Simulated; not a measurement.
# AlAs monolayer under uniaxial strain along a, the zigzag direction, with the width clamped, part 3 of 3

Wanted: the shifts of the zone-centre modes of AlAs monolayer with strain.

DFT PBEsol, scalar-relativistic, plane waves, PAW; PAW set soft_1.

So far, highest optical mode at the zone centre (no LO-TO term) (cm⁻¹): step 4 (modes at rest) 412; step 6 (strain 5 %) 390.

## 8. Modes of this member: uniaxial strain of -3 % along a, the zigzag direction, with the width clamped

The zone-centre modes follow for uniaxial strain of -3 % along a, the zigzag direction, with the width clamped.

input.yaml reads:

```yaml
crystal:
  lattice:
    - [3.905625967, 0.0, 0.0]
    - [-1.9528129835, 3.4869807268, 0.0]
    - [0.0, 0.0, 24.7]
  atoms:
    - { symbol: Al, position: [0.3351601217, 0.6703202433, 0.4150673632] }
    - { symbol: As, position: [0.6648398783, 0.3296797567, 0.394649236] }
  periodic: [true, true, false]
kpoints:
  mp_grid: { grid: [9, 9, 1] }
hamiltonian:
  xc: pbesol
  pseudopotentials: { kind: paw, paw: { folder: soft_1 }, xc_functional: pbe }
scf:
  occupations: { method: fixed }
output:
  eigenvalues: true
phonons:
  method: dfpt
```

Run with:

```
$ dft run input.yaml --threads 4 --pin off --max-ram 16384MiB --backend cpu --events-out ev --progress --plain --runs-dir out
```

Numbers of over 12 decimals in the logs are rounded to 6 here.

The program printed:

```text
[...]
Crystal: 2 atoms, lattice volume = 336.385 Å³
Basis set: ecut = 420 eV, 6655 PW (Γ), exchange–correlation on 54×54×360 points (8 copies of the dense FFT grid, shifted against one another)
Bands: 13, of which v1, the nominal top of the filled ones, is band 9 counted from 1 (8 counted from 0)
Symmetry: 2 space group operations
k-points: 25 of 81 (time reversal used)
[...]
k-point 2: bands = [... 5 lower, -15.8407, -8.2972, -6.8107, -6.0099, -2.2115, -1.3795 (-1.3795°), 0.0860, 0.3792]
  k-point 24: bands = [... 5 lower, -15.1739, -9.6349, -7.6431, -5.9233, -2.4119, -0.3221 (-0.3221°), -0.1075, 0.8032]
  ° read free of the cell's end (the report's vacuum.weakly_bound_levels)
[...]
ASR residual: 1.752e-4 → 0.000e0 eV/Å²; symmetrization residual: 4.016e-6 eV/Å²
  ASR residual per site (eV/Å²): 6.81e-5 1.75e-4
  Γ frequencies (cm⁻¹): 0.00 0.00 0.00 154.08 423.84 424.56
[...]
[key lines of the parts left out:]
SCF converged after 10 iterations
Free energy (F): -5337.274019 eV
Fermi energy:    -5.250662 eV
```

It took 22 s on 4 threads of Arm Neoverse V1, shared host; peak memory 0.88 GiB; 79 s of CPU time.

This step gave:

| Item | Value |
| --- | --- |
| sum-rule residual before enforcement | 1.75e-4 eV/Å² |
| highest optical mode at the zone centre (no LO-TO term) | 424.6 cm⁻¹ |
| lowest optical zone-centre mode | 154.1 cm⁻¹ |

Without the LO-TO term. Patterns of degenerate modes are one choice out of their space. Modes at Γ, with each element's share of the kinetic energy:

```
mode  frequency (cm⁻¹)  symmetry  Al %  As %
   1               0.0  acoustic    26    74
   2               0.0  acoustic    26    74
   3               0.0  acoustic    26    74
   4             154.1        A'    74    26
   5             423.8       A''    74    26
   6             424.6        A'    74    26
```

Displacements in mode 4 (154.1 cm⁻¹), the largest set to 1:
```
Al1  0.00 -0.01  1.00
As2  0.00  0.00 -0.36
```

Displacements in mode 5 (423.8 cm⁻¹), the largest set to 1:
```
Al1  1.00  0.00  0.00
As2 -0.36  0.00  0.00
```

The lowest optical mode is real, 154 cm⁻¹, and the highest lies at 424.6 cm⁻¹.

For the highest optical mode at the zone centre (no LO-TO term), step 4 gave 412 cm⁻¹; this run, with strain -3 %, gives 425 cm⁻¹ (+3 %).

## 9. The series together

The members are set side by side, also those not shown above.

Energies are extrapolated to zero smearing, and E0 is that at rest; the cell is clamped and the atoms are relaxed. State of the crystal along the series:

```
strain (%)  E - E0 (meV/atom)  gap on mesh (eV)
        -3              10.54             2.101
        -2              4.666             2.014
        -1              1.164             1.913
         0                  0             1.803
         1              1.142             1.684
         2              4.552             1.558
         3              10.19             1.429
         4              18.01             1.298
         5              27.96             1.166
```

Optical modes are counted from below at rest and tracked from member to member by their patterns, and modes that stay within 0.3 cm⁻¹ of each other stand once; labels, where given, are those at rest, then, where named, those of the strained cell; the cell is clamped and the atoms are relaxed. Optical modes along the series:

```
strain (%)  optical mode 1 A1 to A' (cm⁻¹)  optical mode 2 E to A'' single part (cm⁻¹)  optical mode 3 E to A' single part (cm⁻¹)
        -3                           154.1                                       423.8                                      424.6
        -2                           145.8                                       420.7                                      420.6
        -1                           137.6                                       416.9                                      416.6
         0                           129.9                                       412.3                                      412.3
         1                             122                                       407.2                                      408.1
         2                           114.6                                       401.3                                      403.7
         3                           107.7                                       394.6                                      399.1
         4                           101.2                                       387.2                                      394.5
         5                           95.47                                       379.1                                      389.8
```

Value and slope at zero strain of a cubic (a lower polynomial where under five rows exist) through the rows within 2 % of rest. Slopes at rest:

```
                               mode  frequency (cm⁻¹)  shift per percent of strain (cm⁻¹)
            optical mode 1 A1 to A'             129.8                               -7.76
optical mode 2 E to A'' single part             412.4                               -4.88
 optical mode 3 E to A' single part             412.4                                -4.3
```

## 10. Results

```
members                                                          : 9
highest optical mode at the zone centre (no LO-TO term), at rest : 412.3 cm⁻¹
optical mode 1 A1 to A', shift per percent                       : -7.76 cm⁻¹
optical mode 2 E to A'' single part, shift per percent           : -4.88 cm⁻¹
optical mode 3 E to A' single part, shift per percent            : -4.30 cm⁻¹
```

**Reading.** The strain lowers the symmetry: the level at 412.3 cm⁻¹ splits, into 379.1 and 389.8 cm⁻¹ at +5 %. The fastest shift in the table of slopes is -7.8 cm⁻¹ for each percent (optical mode 1 A1 to A'). The width is clamped, so the contraction across the strain that a free sheet shows is left out. These are harmonic frequencies at zero temperature: anharmonic shifts, linewidths and thermal expansion are left out. The starting cell was built on a prototype and not taken from a measurement. The PAW files were made for PBE; the program adapts parts of them to the functional of the run, but their partial waves stay those of PBE, an approximation that was not tested in this session. Only the zone centre was solved, so an instability at another wavevector cannot show here. In a sheet the LO-TO splitting vanishes at the zone centre, so no such term is missing here.

[Logs are printed without paths, hosts, clocks, repeated set-up lines and the standing remarks that a program may print on its own settings, such as how far it seeks lower states.]

[Hosts, paths, dates, database ids (printed as entryN), source tags and the programs' standing remarks are cut or masked in the printed files.]
